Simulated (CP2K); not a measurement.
## Inner-shell spectrum of water

Wanted: line positions and strengths at the O K edge of water.

Method: linear-response TDDFT with core-valence separation, all-electron GAPW, in CP2K 2026.2.

Most raw output is cut from this account.

### Step 1. Set-up

Bond lengths: O1–H2 0.969 Å, O1–H3 0.969 Å. Angles: H2–O1–H3 104.0°.

### Step 2. Relaxing the start structure

The start structure is a rough guess, built from the bonding pattern.

Contents of run.inp:

```
&GLOBAL
  PROJECT mol
  RUN_TYPE GEO_OPT
  PRINT_LEVEL LOW
  PREFERRED_DIAG_LIBRARY SCALAPACK
&END GLOBAL
&MOTION
  &GEO_OPT
    OPTIMIZER BFGS
    MAX_ITER 60
    MAX_FORCE 6.0E-4
    MAX_DR 6.0E-3
    RMS_DR 3.0E-3
  &END GEO_OPT
&END MOTION
&FORCE_EVAL
  &DFT
    BASIS_SET_FILE_NAME BASIS_MOLOPT_UZH
    POTENTIAL_FILE_NAME POTENTIAL_UZH
    CHARGE 0
    &MGRID
      CUTOFF 320
      REL_CUTOFF 40
    &END MGRID
    &SCF
      EPS_SCF 1.0E-6
      MAX_SCF 60
    &END SCF
    &XC
      &XC_FUNCTIONAL PBE
      &END XC_FUNCTIONAL
    &END XC
  &END DFT
  &SUBSYS
    &CELL
      ABC 9 9 9
      PERIODIC XYZ
    &END CELL
    &TOPOLOGY
      &CENTER_COORDINATES
      &END CENTER_COORDINATES
    &END TOPOLOGY
    &COORD
      O     0.007300    0.397700    0.000000
      H    -0.767000   -0.184900    0.000000
      H     0.759700   -0.212900    0.000000
    &END COORD
    &KIND O
      BASIS_SET TZV2P-MOLOPT-PBE-GTH-q6
      POTENTIAL GTH-PBE-q6
    &END KIND
    &KIND H
      BASIS_SET TZV2P-MOLOPT-PBE-GTH-q1
      POTENTIAL GTH-PBE-q1
    &END KIND
  &END SUBSYS
&END FORCE_EVAL
```

Started as:

```
$ OMP_NUM_THREADS=2 cp2k.psmp -i run.inp -o run.out
```

It took 19 s on 2 threads of Arm Neoverse V2, shared host; peak memory 0.49 GiB.

The optimisation converged. Bond lengths (Å): O–H 0.971.

### Step 3. O K edge, PBEh(45%), aug-cc-pVTZ

One atom of each bonding pattern is excited: O1 (bonded to 2 H).

Contents of run.inp:

```
&GLOBAL
  PROJECT mol
  RUN_TYPE ENERGY
  PRINT_LEVEL LOW
  PREFERRED_DIAG_LIBRARY SCALAPACK
&END GLOBAL
&FORCE_EVAL
  &DFT
    BASIS_SET_FILE_NAME EMSL_BASIS_SETS
    POTENTIAL_FILE_NAME POTENTIAL
    AUTO_BASIS RI_XAS MEDIUM
    CHARGE 0
    &MGRID
      CUTOFF 300
      REL_CUTOFF 50
      NGRIDS 5
    &END MGRID
    &QS
      METHOD GAPW
    &END QS
    &POISSON
      PERIODIC NONE
      PSOLVER WAVELET
    &END POISSON
    &SCF
      SCF_GUESS ATOMIC
      EPS_SCF 1.0E-07
      MAX_SCF 60
    &END SCF
    &XC
      &XC_FUNCTIONAL
        &HYB_GGA_XC_PBEH
          _BETA 0.45
        &END HYB_GGA_XC_PBEH
      &END XC_FUNCTIONAL
      &HF
        FRACTION 0.45
        &MEMORY
          MAX_MEMORY 3000
        &END MEMORY
      &END HF
    &END XC
    &XAS_TDP
      &DONOR_STATES
        DEFINE_EXCITED BY_INDEX
        ATOM_LIST 1
        STATE_TYPES 1s
        N_SEARCH 1
        LOCALIZE
      &END DONOR_STATES
      TAMM_DANCOFF T
      N_EXCITED 30
      GRID O 150 200
      &KERNEL
        RI_REGION 3
        &XC_FUNCTIONAL
          &HYB_GGA_XC_PBEH
            _BETA 0.45
          &END HYB_GGA_XC_PBEH
        &END XC_FUNCTIONAL
        &EXACT_EXCHANGE
          FRACTION 0.45
        &END EXACT_EXCHANGE
      &END KERNEL
    &END XAS_TDP
    &LOCALIZE
    &END LOCALIZE
  &END DFT
  &SUBSYS
    &CELL
      ABC 10 10 10
      PERIODIC NONE
    &END CELL
    &TOPOLOGY
      &CENTER_COORDINATES
      &END CENTER_COORDINATES
    &END TOPOLOGY
    &COORD
      O     0.004979    0.399088   -0.000000
      H    -0.767518   -0.189998    0.000000
      H     0.762539   -0.209089    0.000000
    &END COORD
    &KIND O
      BASIS_SET aug-cc-pVTZ
      POTENTIAL ALL
    &END KIND
    &KIND H
      BASIS_SET aug-cc-pVTZ
      POTENTIAL ALL
    &END KIND
  &END SUBSYS
&END FORCE_EVAL
```

It took 14 s on 2 threads; peak memory 0.92 GiB.

92 basis functions. The leading line of an atom is its first one with 35 % of the strongest within 2.5 eV of its lowest line over the strength cut. The first lines with a strength over 0.0015, states within 0.01 eV together:

| atom | energy (eV) | states | strength, one atom |
| --- | --- | --- | --- |
| O1 (bonded to 2 H) | 529.23 | 1 | 0.0148 |
|  | 530.70 | 1 | 0.0307 |
|  | 532.49 | 1 | 0.0124 |
|  | 532.75 | 1 | 0.0153 |
|  | 533.12 | 1 | 0.0116 |
|  | 536.33 | 1 | 0.0074 |
|  | 536.44 | 1 | 0.0038 |

On this uncorrected scale the thresholds (GW2X ionisation energy less its shift, from the run below) lie at O1 532.8 eV; lines above them are discretised continuum.

Broadened with Gaussians of full width 0.5 eV, alike atoms added (oscillator strength per eV; rows of zeros left out):

| E (eV) | sum |
| --- | --- |
| 528.75 | 0.002 |
| 529.00 | 0.015 |
| 529.25 | 0.028 |
| 529.50 | 0.013 |
| 529.75 | 0.001 |
| 530.25 | 0.007 |
| 530.50 | 0.038 |
| 530.75 | 0.055 |
| 531.00 | 0.021 |
| 531.25 | 0.002 |
| 532.00 | 0.002 |
| 532.25 | 0.014 |
| 532.50 | 0.038 |
| 532.75 | 0.045 |
| 533.00 | 0.034 |
| 533.25 | 0.020 |
| 533.50 | 0.004 |
| 535.00 | 0.001 |
| 536.00 | 0.005 |
| 536.25 | 0.018 |
| 536.50 | 0.017 |
| 536.75 | 0.005 |
| 538.50 | 0.007 |
| 538.75 | 0.033 |
| 539.00 | 0.043 |
| 539.25 | 0.016 |
| 539.50 | 0.002 |

### Step 4. GW2X correction, O K edge

Changed: GW2X switched on. The orbitals of the earlier run with this functional and basis are copied in, so most of the SCF is skipped.

Edit run.inp of step 3 so:

```diff
@@ -25,3 +25,3 @@
     &SCF
-      SCF_GUESS ATOMIC
+      SCF_GUESS RESTART
       EPS_SCF 1.0E-07
@@ -64,2 +64,4 @@
       &END KERNEL
+      &GW2X
+      &END GW2X
     &END XAS_TDP
```

Wall time 6.8 s (2 threads); peak memory 0.91 GiB.

The closing ENERGY line (-76.057 Ha) differs from the SCF total energy (-76.380 Ha); it is printed after the GW2X step and isn't used here.

Against PBEh(45%) in aug-cc-pVTZ, the leading line moves by +4.36 eV, to 533.59 eV.

| atom | GW2X shift (eV) | core ionisation energy (eV) | leading line (eV) | term value (eV) |
| --- | --- | --- | --- | --- |
| O1 | 4.36 | 537.18 | 533.59 | 3.59 |

### Step 5. Another functional, O K edge

Changed: functional from PBEh(45%) to PBE0.

Edit run.inp of step 3 so:

```diff
@@ -32,3 +32,2 @@
         &HYB_GGA_XC_PBEH
-          _BETA 0.45
         &END HYB_GGA_XC_PBEH
@@ -36,3 +35,3 @@
       &HF
-        FRACTION 0.45
+        FRACTION 0.25
         &MEMORY
@@ -57,3 +56,2 @@
           &HYB_GGA_XC_PBEH
-            _BETA 0.45
           &END HYB_GGA_XC_PBEH
@@ -61,3 +59,3 @@
         &EXACT_EXCHANGE
-          FRACTION 0.45
+          FRACTION 0.25
         &END EXACT_EXCHANGE
```

The job ended after 14 s (2 threads; peak memory 0.92 GiB; 23 s of CPU time).

Against PBEh(45%) in aug-cc-pVTZ, the leading line moves by -8.50 eV, to 520.73 eV; the strength of O1's goes from 0.0148 to 0.0086.

### Step 6. GW2X on another functional, O K edge

Changed: functional from PBEh(45%) to PBE0 and GW2X switched on. The orbitals of the earlier run with this functional and basis are copied in, so most of the SCF is skipped.

Edit run.inp of step 3 so:

```diff
@@ -25,3 +25,3 @@
     &SCF
-      SCF_GUESS ATOMIC
+      SCF_GUESS RESTART
       EPS_SCF 1.0E-07
@@ -32,3 +32,2 @@
         &HYB_GGA_XC_PBEH
-          _BETA 0.45
         &END HYB_GGA_XC_PBEH
@@ -36,3 +35,3 @@
       &HF
-        FRACTION 0.45
+        FRACTION 0.25
         &MEMORY
@@ -57,3 +56,2 @@
           &HYB_GGA_XC_PBEH
-            _BETA 0.45
           &END HYB_GGA_XC_PBEH
@@ -61,5 +59,7 @@
         &EXACT_EXCHANGE
-          FRACTION 0.45
+          FRACTION 0.25
         &END EXACT_EXCHANGE
       &END KERNEL
+      &GW2X
+      &END GW2X
     &END XAS_TDP
```

Wall time 6.9 s (2 threads); peak memory 0.91 GiB.

The closing ENERGY line (-76.055 Ha) differs from the SCF total energy (-76.380 Ha); it is printed after the GW2X step and isn't used here.

Against PBEh(45%) in aug-cc-pVTZ, the leading line moves by +5.60 eV, to 534.83 eV.

| atom | GW2X shift (eV) | core ionisation energy (eV) | leading line (eV) | term value (eV) |
| --- | --- | --- | --- | --- |
| O1 | 14.09 | 537.00 | 534.83 | 2.17 |

### Step 7. Another functional, O K edge

Changed: functional from PBEh(45%) to PBEh(60%).

Edit run.inp of step 3 so:

```diff
@@ -32,3 +32,3 @@
         &HYB_GGA_XC_PBEH
-          _BETA 0.45
+          _BETA 0.60
         &END HYB_GGA_XC_PBEH
@@ -36,3 +36,3 @@
       &HF
-        FRACTION 0.45
+        FRACTION 0.6
         &MEMORY
@@ -57,3 +57,3 @@
           &HYB_GGA_XC_PBEH
-            _BETA 0.45
+            _BETA 0.60
           &END HYB_GGA_XC_PBEH
@@ -61,3 +61,3 @@
         &EXACT_EXCHANGE
-          FRACTION 0.45
+          FRACTION 0.6
         &END EXACT_EXCHANGE
```

The job ended after 14 s (2 threads; peak memory 0.92 GiB; 24 s of CPU time).

Against PBEh(45%) in aug-cc-pVTZ, the leading line moves by +6.19 eV, to 535.42 eV; the strength of O1's goes from 0.0148 to 0.0208. The next line of O1 over the strength cut lies 1.30 eV higher, against 1.47.

### Step 8. Another basis, O K edge

Changed: basis from aug-cc-pVTZ to aug-pc-1.

Edit run.inp of step 3 so:

```diff
@@ -83,3 +83,3 @@
     &KIND O
-      BASIS_SET aug-cc-pVTZ
+      BASIS_SET aug-pc-1
       POTENTIAL ALL
@@ -87,3 +87,3 @@
     &KIND H
-      BASIS_SET aug-cc-pVTZ
+      BASIS_SET aug-pc-1
       POTENTIAL ALL
```

Run time: 11 s. Hardware: 2 threads; peak memory 0.8 GiB.

Against PBEh(45%) in aug-cc-pVTZ, the leading line moves by -0.19 eV, to 529.04 eV.

| atom | energy (eV) | states | strength, one atom |
| --- | --- | --- | --- |
| O1 (bonded to 2 H) | 529.04 | 1 | 0.0150 |
|  | 530.51 | 1 | 0.0305 |
|  | 532.27 | 1 | 0.0122 |
|  | 532.52 | 1 | 0.0155 |

### Step 9. Another basis, O K edge

Changed: basis from aug-cc-pVTZ to aug-cc-pVDZ.

Edit run.inp of step 3 so:

```diff
@@ -83,3 +83,3 @@
     &KIND O
-      BASIS_SET aug-cc-pVTZ
+      BASIS_SET aug-cc-pVDZ
       POTENTIAL ALL
@@ -87,3 +87,3 @@
     &KIND H
-      BASIS_SET aug-cc-pVTZ
+      BASIS_SET aug-cc-pVDZ
       POTENTIAL ALL
```

The job ended after 12 s (2 threads; peak memory 0.79 GiB).

Against PBEh(45%) in aug-cc-pVTZ, the leading line moves by +0.39 eV, to 529.62 eV.

| atom | energy (eV) | states | strength, one atom |
| --- | --- | --- | --- |
| O1 (bonded to 2 H) | 529.62 | 1 | 0.0143 |
|  | 531.09 | 1 | 0.0299 |
|  | 533.21 | 1 | 0.0152 |
|  | 533.50 | 1 | 0.0172 |

### Step 10. Full TDDFT, O K edge

Changed: the Tamm–Dancoff approximation dropped. The orbitals of the earlier run with this functional and basis are copied in, so most of the SCF is skipped.

Edit run.inp of step 3 so:

```diff
@@ -25,3 +25,3 @@
     &SCF
-      SCF_GUESS ATOMIC
+      SCF_GUESS RESTART
       EPS_SCF 1.0E-07
@@ -50,3 +50,3 @@
       &END DONOR_STATES
-      TAMM_DANCOFF T
+      TAMM_DANCOFF F
       N_EXCITED 30
```

Wall time 6.4 s (2 threads); peak memory 0.91 GiB.

Against PBEh(45%) in aug-cc-pVTZ, the leading lines stay where they were.

### Step 11. The O K edge level by level

| level | exact exchange (%) | O1 (eV) |
| --- | --- | --- |
| PBE0 | 25 | 520.73 |
| PBEh(45%) | 45 | 529.23 |
| PBEh(60%) | 60 | 535.42 |
| PBE0 + GW2X | 25 | 534.83 |
| PBEh(45%) + GW2X | 45 | 533.59 |

Leading lines.

### Step 12. What came out

```json
{
  "O 1s ionisation energy, PBEh(45%) + GW2X": "O1 537.18 eV",
  "O K edge, leading lines, PBEh(45%) + GW2X": "O1 533.59 eV"
}
```

In words: With GW2X the ionisation energy of O1 follows the functional less (537.00 and 537.18 eV) than the term value does (2.17 and 3.59 eV). At the O K edge the leading line of O1 moves from 520.7 eV (PBE0) to 535.4 eV (PBEh(60%)); with GW2X it lies at 534.8 eV (PBE0) and 533.6 eV (PBEh(45%)). Lines are vertical, at one geometry, with no vibrational structure. GW2X ionisation energies and lines can be off by 1 to 2 eV either way, and a good line position may hide errors that cancel. These values hold no scalar relativity, about 0.4 eV for O 1s. Rydberg lines, and the discretised continuum above threshold, depend on the basis and the box.

[Logs are printed without paths, hosts, clocks, repeated set-up lines and the standing remarks that a program may print on its own settings, such as how far it seeks lower states.]

[Hosts, paths, dates, database ids (printed as entryN), source tags and the programs' standing remarks are cut or masked in the printed files.]
